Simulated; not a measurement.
## GeS (puckered layers in the stacking of the orthorhombic crystal): converging the G0W0 gap

Wanted: a G0W0 gap for GeS (puckered layers in the stacking of the orthorhombic crystal) that is converged in bands and cutoff, or an estimate of the limit.

Calculated with an electronic-structure code; G0W0 on PBE, plane waves, PAW.

## Step 1: The starting structure

The cell holds 8 atoms: 4 Ge and 4 S. Cell: a = 4.325 Å, b = 3.682 Å, c = 39.000 Å, α = 90.0°, β = 90.0°, γ = 90.0°. Regions: layer 1, 4 atoms (2 Ge and 2 S); layer 2, 4 atoms (2 Ge and 2 S). Vacuum lies along c.

The structure was relaxed with PBE-D3(BJ). The runs that relaxed it are not among those shown. The default PAW set here is soft_2. Its files were made with PBE. The Coulomb interaction is cut off across the vacuum.

## Step 2: 498 empty bands, screening to 50 eV

G0W0 replaces the xc potential by the self-energy, built once from these orbitals. Only a window of levels is corrected, while the sums run over the empty bands that the input names.

Input file input.yaml:

```yaml
crystal:
  lattice:
    - [4.3247791587, 0.0, 0.0]
    - [0.0, 3.6815728735, 0.0]
    - [0.0, 0.0, 39.0]
  atoms:
    - { symbol: Ge, position: [0.1213721527, 0.25, 0.3984705491] }
    - { symbol: Ge, position: [0.6252758821, 0.75, 0.465438222] }
    - { symbol: S, position: [0.4983958021, 0.75, 0.4043389755] }
    - { symbol: S, position: [1.0012918111, 0.25, 0.459036126] }
    - { symbol: Ge, position: [0.8786278473, 0.75, 0.6015294509] }
    - { symbol: Ge, position: [0.3747241179, 0.25, 0.534561778] }
    - { symbol: S, position: [0.5016041979, 0.25, 0.5956610245] }
    - { symbol: S, position: [-0.0012918111, 0.75, 0.540963874] }
  periodic: [true, true, false]
kpoints:
  mp_grid: { grid: [6, 6, 1] }
hamiltonian:
  xc: pbe
scf:
  occupations: { method: fixed }
gw:
  n_empty_bands: 498
  ecut_chi: 50
  qp_bands: [v2, c2]
  qp_kpoints: band_edges
  screening: { model: contour_deformation }
```

The run is started by

```console
> dft run input.yaml --threads 3 --pin off --max-ram 92160MiB --backend cuda --events-out ev --progress --plain --runs-dir out --devices 1 --max-vram 13GiB
```

Numbers of over 12 decimals in the logs are rounded to 6 here.

The log of the run:

```text
GPUs: using 1 of 1 available (devices: 1).
Engine: dft, x86_64-unknown-linux-gnu
Pseudopotentials: kind: paw
Pseudopotential: Ge, paw, valence charge 14, recommended cutoff 420 eV (normal), Ge.paw
Pseudopotential: S, paw, valence charge 6, recommended cutoff 420 eV (normal), S.paw
Functional definition: PBE
  parameter kappa = 0.804
  parameter beta = 0.066725
  exchange = pbe_x(kappa = kappa, mu = beta*pi^2/3)
  correlation = pbe_c(beta = beta)
device memory: the entry about to start is reckoned to put 4.8 GiB on a device that reports 52.2 GiB free (of which the cap on the GPU budget leaves the run 13.0 GiB)
GPU FFT provider: cuFFT
GPU libraries: cuBLAS 13.8.2, cuFFT 12.4.0, cuSOLVER 12.3.4
Crystal: 8 atoms, lattice volume = 620.958 Å³
Basis set: ecut = 420 eV, 12173 PW (Γ)
Bands: 48, of which v1, the nominal top of the filled ones, is band 40 counted from 1 (39 counted from 0)
Symmetry: 4 space group operations
Space group: P21/m (ITA 11), of the structure as read, at distance tolerance 8.5e-5 Å
k-points: 16 of 36
Non-local potential: Ge, projectors of the file, l = 0: 2, l = 1: 2, l = 2: 3, l = 3: 1
Non-local potential: S, projectors of the file, l = 0: 2, l = 1: 2, l = 2: 2
PAW form: soft (Blöchl's): semilocal exchange-correlation on the pseudo side does not see the compensation charge
PAW one-centre angular grid: Ge, 590 points (default); XC on 64 Gauss nodes
PAW one-centre angular grid: S, 110 points (default); XC on 64 Gauss nodes
Initial density: superposition of atomic densities (neutral atoms: chi_scale 0, normalization atom), corrected by the library's trained network
Initial wavefunctions: pseudopotential atomic-orbital guess
GPU buffer pool allocated for 202500 grid points (all kernels)
GPU transforms: local potential and band sums: pruned to the plane-wave sphere, on 30×25×270
Functional: x = pbe(κ = 0.804, μ = 0.219515), c = pbe(β = 0.066725)
SCF iter   1: F=—  HF=-20790.193683 eV  |F-HF|=—  |Δ(HF+E_count)|=         —  Δρ=1.17e-3  dr2=2.87e-2  ethr=1.77e-3  ⟨swp⟩=6.6  Hψ=2930  notcnv=0  defer=90
preconditioner: auto → Resta (q_TF=auto, 1.939 Å⁻¹)  ε∞=1.5  [insulator: Δε(μ)=1.508 eV  Ē_g=18.084 eV  n_scr=76 (ndim 8)  ℏωp=13.3 eV  f_vac=0.700  ε∞_Penn≈1.5  vacuum switching on, ρ_ref=2.4e-2 e/Å³]
SCF iter   2: F=—  HF=-20790.192657 eV  |F-HF|=—  |Δ(HF+E_count)|=   1.03e-3  Δρ=8.77e-4  dr2=5.01e-2  ethr=3.59e-5  ⟨swp⟩=5.1  Hψ=2192  notcnv=0  defer=96
SCF iter   3: F=—  HF=-20790.187162 eV  |F-HF|=—  |Δ(HF+E_count)|=   5.49e-3  Δρ=3.74e-4  dr2=3.91e-3  ethr=3.59e-5  ⟨swp⟩=3.9  Hψ=980  notcnv=0  defer=96
SCF iter   4: F=—  HF=-20790.187201 eV  |F-HF|=—  |Δ(HF+E_count)|=   3.94e-5  Δρ=1.47e-4  dr2=1.65e-4  ethr=4.89e-6  ⟨swp⟩=3.0  Hψ=987  notcnv=0  defer=96
SCF iter   5: F=—  HF=-20790.187347 eV  |F-HF|=—  |Δ(HF+E_count)|=   1.46e-4  Δρ=4.37e-5  dr2=1.56e-5  ethr=2.06e-7  ⟨swp⟩=3.0  Hψ=1225  notcnv=0  defer=96
SCF iter   6: F=—  HF=-20790.187361 eV  |F-HF|=—  |Δ(HF+E_count)|=   1.43e-5  Δρ=1.15e-5  dr2=6.73e-7  ethr=1.95e-8  ⟨swp⟩=3.4  Hψ=1500  notcnv=0  defer=93
SCF iter   7: F=-20790.187362 eV  HF=-20790.187362 eV  |F-HF|=1.04e-7  |Δ(HF+E_count)|=   6.11e-7  Δρ=4.25e-6  dr2=7.52e-8  ethr=1.25e-10  ⟨swp⟩=17.1  Hψ=3496  notcnv=0
SCF 1 converged in 7 iterations: F = -20790.187362 eV  dr2 = 7.52e-8
  greatest PAW one-centre occupation: 0.998 electrons in one spin orbital (limit 2), on the Ge atom at site 5 (counted from 0), in its partial waves of l = 2
device memory: the entry about to start is reckoned to put 5.7 GiB (of the 5.9 GiB reckoned in all, the device holds 0.2 GiB already) on a device that reports 56.1 GiB free (of which the cap on the GPU budget leaves the run 12.8 GiB)
NSCF: frozen V_eff on 16 k-points
the band table was solved once the SCF had ended and its energy, with any forces and stress, was formed, with the checks that follow a solve (3601 applications of the Hamiltonian). They found nothing against the state; the energy, forces and stress were not computed again (output.eigenvalues in the input reference)
device memory: the entry about to start is reckoned to put 8.4 GiB on a device that reports 52.8 GiB free (of which the cap on the GPU budget leaves the run 13.0 GiB)
NSCF: frozen V_eff on 16 k-points
G₀W₀ screening: q 1/16
[... further progress lines ...]
SCF converged after 7 iterations
Free energy (F): -20790.187362 eV
Harris-Foulkes:  -20790.187362 eV  (|F-HF|=1.04e-7)
Internal energy: -20790.187362 eV  (E = F + TS)
E sigma→0 (E₀):  -20790.187362 eV
Fermi energy:    -4.946307 eV
--- Per-component energies (eV) ---
  E_band       = -1583.907409
  E_kinetic    = 862.130257
  E_local      = -240804.968568  (includes V_loc(G=0)·N_el)
  E_nonlocal   = 1771.249306
  E_hartree    = 119213.141996
  E_xc         = -688.092761
  E_vxc        = -603.578771  (∫ρ·V_xc dr)
  E_paw        = -10460.924997  (= ΣΔE_a)
  E_vpaw       = -1235.022285  (= ΣTr[D̂ρ^β])
  E_aug_tail   = 0.001312  (compensation charges beyond the density's cutoff)
  E_ewald      = 109317.276094
  E_smearing   = -0.000000  (= −TS)
  E_closure    = 0.000000  (closes the sum)
  Σ components = -20790.187362   (vs F -20790.187362, Δ=0.00e0)
--- Band table (eV; the first three rows and the last of 16) ---
  k-point 0: bands = [... 36 lower, -6.5087, -6.4178, -5.3110, -4.9463, -3.4241, -2.3459, -2.0967, -2.0329, ... 4 higher]
  k-point 1: bands = [... 36 lower, -6.5090, -6.0290, -5.3284, -5.0988, -3.2185, -2.3667, -1.9051, -1.8977, ... 4 higher]
  k-point 2: bands = [... 36 lower, -6.2782, -5.9126, -5.6205, -5.5668, -3.3869, -3.1261, -2.5890, -2.3640, ... 4 higher]
  k-point 15: bands = [... 36 lower, -6.5334, -6.5334, -6.1445, -6.1445, -1.5905, -1.5905, -1.5483, -1.5483, ... 4 higher]
  ° read free of the cell's end (the report's vacuum.weakly_bound_levels)
--- G₀W₀: contour deformation, 6 samples at zero and on the imaginary axis and 1 off it, 36 q-points, 498 empty bands' worth ---
  eigenvalues of the whole cell's RPA ε∞ on this k-mesh (on a slab, of 1 + 4πα/V) = 1.2433, 3.8144, 3.8437; static W/v taken at q = 0 is 0.443382
  gw.qp_kpoints: band_edges: 12 of 16 stored k-points solved, in 1 pass; an edge of the gap read off the rows below is read off those points alone
    valence top: of the k-points left out ik 10 came nearest to being solved in a further pass, in band 40 (counted from 1, as in the quasiparticle table): it holds the edge there only if its correction is more favourable than any solved in that band by at least 0.605 eV; those differ by 0.255 eV
    conduction bottom: of the k-points left out ik 10 came nearest to being solved in a further pass, in band 41 (counted from 1, as in the quasiparticle table): it holds the edge there only if its correction is more favourable than any solved in that band by at least 0.578 eV; those differ by 0.189 eV
    ik  band        ε_KS         Σx   Σc(E_QP)       V_xc       Z   E_QP_lin       E_QP  E_QP is
     0    39     -5.3110   -16.9874     1.8288   -14.9353  0.7337    -5.5354    -5.5343  root
     0    40     -4.9463   -17.2062     1.6449   -15.4120  0.7381    -5.0961    -5.0956  root
     0    41     -3.4241    -7.2330    -3.0659   -10.7438  0.7675    -2.9750    -2.9791  root
     0    42     -2.3459    -7.3551    -3.4207   -11.2848  0.7596    -1.8301    -1.8368  root
     1    39     -5.3284   -17.0670     1.8313   -15.0162  0.7336    -5.5491    -5.5480  root
     1    40     -5.0988   -16.9446     1.6186   -15.1523  0.7385    -5.2731    -5.2725  root
     1    41     -3.2185    -7.2758    -3.1672   -10.9156  0.7656    -2.7411    -2.7459  root
     1    42     -2.3667    -8.4800    -3.4273   -12.5027  0.7549    -1.7625    -1.7713  root
     2    39     -5.6205   -16.5160     1.7555   -14.4972  0.7322    -5.8855    -5.8839  root
     2    40     -5.5668   -16.1699     1.4512   -14.5077  0.7420    -5.7788    -5.7779  root
     2    41     -3.3869    -8.2213    -3.2091   -11.8993  0.7639    -2.9137    -2.9180  root
     2    42     -3.1261    -8.4277    -3.2829   -12.2700  0.7610    -2.5602    -2.5668  root
     3    39     -5.9678   -15.5334     1.5553   -13.6564  0.7307    -6.2923    -6.2896  root
     3    40     -5.9678   -15.5334     1.5553   -13.6564  0.7307    -6.2923    -6.2896  root
     3    41     -3.1435    -8.9097    -3.2216   -12.6569  0.7614    -2.6124    -2.6180  root
     3    42     -3.1435    -8.9097    -3.2216   -12.6569  0.7614    -2.6124    -2.6180  root
     4    39     -5.6199   -16.6931     1.8355   -14.6150  0.7330    -5.8639    -5.8625  root
     4    40     -5.1834   -16.8595     1.6369   -15.0478  0.7369    -5.3588    -5.3582  root
     4    41     -3.2371    -7.4610    -3.1302   -11.0716  0.7654    -2.7519    -2.7568  root
     4    42     -2.2194    -8.6108    -3.4639   -12.6731  0.7561    -1.6114    -1.6209  root
     5    39     -5.5187   -16.6390     1.7539   -14.6434  0.7344    -5.7618    -5.7604  root
     5    40     -5.2009   -16.6933     1.5518   -14.9628  0.7389    -5.3803    -5.3796  root
     5    41     -3.0509    -7.6270    -3.2238   -11.3629  0.7634    -2.5330    -2.5388  root
     5    42     -2.4237    -8.3057    -3.4630   -12.3489  0.7571    -1.8354    -1.8435  root
[...]
12    39     -5.3313   -16.0999     1.2850   -14.6428  0.7412    -5.5041    -5.5035  root
    12    40     -5.0470   -16.3198     0.9810   -15.2723  0.7475    -5.1135    -5.1134  root
    12    41     -3.0730    -9.5340    -3.0512   -13.1627  0.7624    -2.4891    -2.4956  root
    12    42     -2.7348    -9.2592    -3.1929   -13.0529  0.7574    -2.1260    -2.1340  root
    13    39     -5.4609   -16.5201     1.6379   -14.6665  0.7359    -5.6777    -5.6767  root
    13    40     -5.4051   -16.4124     1.6441   -14.5343  0.7360    -5.6403    -5.6391  root
    13    41     -2.4565    -9.0330    -3.4010   -13.0676  0.7573    -1.8132    -1.8229  root
    13    42     -2.3806    -8.2710    -3.4521   -12.2971  0.7586    -1.7986    -1.8066  root
```

It took 64 s on 1 × NVIDIA H100 80GB HBM3 (shared by 6 runs) with 3 threads of AMD EPYC 7R13 (Zen 3), shared host; peak memory 3.6 GiB.

The column dr2 measures how far the density is from self-consistency, as an energy; F and HF (Harris–Foulkes) agree once it is small.

This step gave:

| Quantity | Value |
| --- | --- |
| bands summed | 538 |
| plane waves in the screening matrix | 497 |
| q-points in the mesh | 36 |
| G0W0 gap on the mesh | 2.111 eV |
| k of the valence top | 0.3333, 0, 0 |
| k of the conduction bottom | 0, 0, 0 |
| starting gap on the mesh | 1.522 eV |
| Z at the valence top | 0.7427 |
| Z at the conduction bottom | 0.7675 |
| least direct G0W0 gap on the computed points | 2.117 eV |

The gap on the mesh goes from 1.52 eV to 2.11 eV, a correction of +0.59 eV, though a band edge has moved to another state.

## Step 3: 1203 empty bands, screening to 90 eV

Bands and screening cutoff are moved together, since each hides the error of the other.

input.yaml, as its differences from that of step 2:

```diff
@@ -21,5 +21,6 @@
   occupations: { method: fixed }
+  convergence: { dr2_threshold: 1.0e-10 }
 gw:
-  n_empty_bands: 498
-  ecut_chi: 50
+  n_empty_bands: 1203
+  ecut_chi: 90.0
   qp_bands: [v2, c2]
```

The log of the run:

```text
GPUs: using 1 of 1 available (devices: 1).
[...]
GPU FFT provider: cuFFT
GPU libraries: cuBLAS 13.8.2, cuFFT 12.4.0, cuSOLVER 12.3.4
Crystal: 8 atoms, lattice volume = 620.958 Å³
Basis set: ecut = 420 eV, 12173 PW (Γ)
Bands: 48, of which v1, the nominal top of the filled ones, is band 40 counted from 1 (39 counted from 0)
[... 1 set-up line as in the run before ...]
[...]
k-points: 16 of 36
[...]
GPU buffer pool allocated for 202500 grid points (all kernels)
[...]
SCF iter   1: F=—  HF=-20790.193683 eV  |F-HF|=—  |Δ(HF+E_count)|=         —  Δρ=1.17e-3  dr2=2.87e-2  ethr=1.77e-3  ⟨swp⟩=6.6  Hψ=2930  notcnv=0  defer=90
[...]
SCF iter  10: F=-20790.187362 eV  HF=-20790.187362 eV  |F-HF|=1.60e-10  |Δ(HF+E_count)|=  3.42e-10  Δρ=9.37e-8  dr2=6.09e-11  ethr=1.00e-12  ⟨swp⟩=17.5  Hψ=3570  notcnv=0
SCF 1 converged in 10 iterations: F = -20790.187362 eV  dr2 = 6.09e-11
[...]
NSCF: frozen V_eff on 16 k-points
[...]
G₀W₀ screening: q 1/16
[... further progress lines ...]
SCF converged after 10 iterations
Free energy (F): -20790.187362 eV
[...]
Internal energy: -20790.187362 eV  (E = F + TS)
E sigma→0 (E₀):  -20790.187362 eV
Fermi energy:    -4.946380 eV
[...]
--- Band table (eV; the first three rows and the last of 16) ---
  k-point 0: bands = [... 36 lower, -6.5087, -6.4178, -5.3111, -4.9464, -3.4241, -2.3459, -2.0968, -2.0330, ... 4 higher]
  k-point 1: bands = [... 36 lower, -6.5091, -6.0290, -5.3285, -5.0989, -3.2185, -2.3668, -1.9051, -1.8978, ... 4 higher]
  k-point 2: bands = [... 36 lower, -6.2783, -5.9127, -5.6206, -5.5669, -3.3870, -3.1262, -2.5890, -2.3641, ... 4 higher]
  k-point 15: bands = [... 36 lower, -6.5335, -6.5335, -6.1446, -6.1446, -1.5906, -1.5906, -1.5483, -1.5483, ... 4 higher]
  ° read free of the cell's end (the report's vacuum.weakly_bound_levels)
[...]
bands read: the sum over 1243 bands ends inside a degenerate multiplet in 4 slots, whose members it reads at an even weight; the widest, k=3: bands 1243 to 1244 (counted from 1) at 1/2 each
[...]
0    39     -5.3111   -16.9874     1.5466   -14.9353  0.7290    -5.8227    -5.8165  root
     0    40     -4.9464   -17.2062     1.3393   -15.4120  0.7330    -5.4057    -5.4012  root
     0    41     -3.4241    -7.2330    -3.2420   -10.7438  0.7660    -3.1539    -3.1553  root
     0    42     -2.3459    -7.3550    -3.6069   -11.2848  0.7576    -2.0204    -2.0230  root
     1    39     -5.3285   -17.0670     1.5429   -15.0162  0.7289    -5.8426    -5.8364  root
     1    40     -5.0989   -16.9446     1.3188   -15.1523  0.7337    -5.5773    -5.5724  root
     1    41     -3.2185    -7.2758    -3.3462   -10.9156  0.7641    -2.9231    -2.9249  root
     1    42     -2.3668    -8.4800    -3.6452   -12.5028  0.7524    -1.9859    -1.9892  root
[...]
13    39     -5.4610   -16.5201     1.3544   -14.6665  0.7316    -5.9660    -5.9602  root
    13    40     -5.4052   -16.4124     1.3628   -14.5343  0.7318    -5.9266    -5.9204  root
    13    41     -2.4566    -9.0330    -3.6254   -13.0676  0.7546    -2.0437    -2.0474  root
    13    42     -2.3807    -8.2711    -3.6562   -12.2972  0.7563    -2.0076    -2.0107  root
```

Wall time 3.1 min (1 × NVIDIA H100 80GB HBM3 (shared by 6 runs) with 3 threads); peak memory 8.8 GiB.

Numbers from this step:

```yaml
bands_summed: 1243
plane_waves_in_the_screening_matrix: 1227
q_points_in_the_mesh: 36
g0w0_gap_on_the_mesh: 2.242 eV
k_of_the_valence_top: 0.3333, 0, 0
k_of_the_conduction_bottom: 0, 0, 0
starting_gap_on_the_mesh: 1.522 eV
z_at_the_valence_top: 0.7375
z_at_the_conduction_bottom: 0.7660
least_direct_g0w0_gap_on_the_computed_points: 2.246 eV
```

Against the run with 6×6×1 mesh, 498 empty bands, screening to 50 eV, the gap moves by +0.13 eV.

## Step 4: Side by side

Times are wall times on 1 × NVIDIA H100 80GB HBM3 (shared by 6 runs) with 3 threads of AMD EPYC 7R13 (Zen 3), shared host, good to a factor of about two.

| mesh | files | frequency | bands summed | cutoff (eV) | start (eV) | G0W0 (eV) | time | host memory (GiB) |
| --- | --- | --- | --- | --- | --- | --- | --- | --- |
| 6×6×1 | default PAW | contour deformation | 538 | 50 | 1.522 | 2.111 | 64 s | 3.6 |
| 6×6×1 | default PAW | contour deformation | 1243 | 90 | 1.522 | 2.242 | 3.1 min | 8.8 |

The parts of the quasiparticle energy at the two band edges (eV; QP = start + Σx + Σc − Vxc):

| run | edge | start | Σx | Σc | Vxc | Z | QP |
| --- | --- | --- | --- | --- | --- | --- | --- |
| 538 bands | valence top | -4.98 | -16.93 | 1.41 | -15.42 | 0.74 | -5.09 |
| 538 bands | conduction bottom | -3.42 | -7.23 | -3.07 | -10.74 | 0.77 | -2.98 |
| 1243 bands | valence top | -4.98 | -16.93 | 1.10 | -15.42 | 0.74 | -5.40 |
| 1243 bands | conduction bottom | -3.42 | -7.23 | -3.24 | -10.74 | 0.77 | -3.16 |

 Where G0W0 reorders the edges (538 bands and 1243 bands), the two states listed lie further apart at the start than the starting gap.

## Step 5: Summary of results

```yaml
538_bands_50_ev: 2.111 eV
1243_bands_90_ev: 2.242 eV
estimated_limit_in_bands_and_cutoff: 2.34 eV
mesh_and_start: 6×6×1, PBE
```

What this shows: A line in one over the bands through the two rungs gives 2.34 eV, +0.10 eV from the top rung; with two points alone it is an unchecked estimate. The rungs stand 0.23 eV (538 bands) and 0.10 eV (1243 bands) from it. From 538 to 1243 bands the gap moves by +0.13 eV while the time grows 2.9-fold. Σc changes by −0.31 eV at the valence top and −0.18 eV at the conduction bottom, so the levels themselves move more than the gap between them. The mesh in the plane is coarse for a sheet; gap and any exciton binding can still move on denser ones. The many-body steps are scalar-relativistic: spin-orbit coupling is not in them.

[Paths, hosts, dates, memory and timing lines, banners, echoed tables and standing remarks are left out of the program output.]

[Logs are printed without paths, hosts, clocks, repeated set-up lines and the standing remarks that a program may print on its own settings, such as how far it seeks lower states.]

[Runs of the session that timed out or met a known fault of the program may be left out.]

[Cells called generated may have been cut or substituted from an entry of the Crystallography Open Database or the Materials Project.]

[Hosts, paths, dates, database ids (printed as entryN), source tags and the programs' standing remarks are cut or masked in the printed files.]
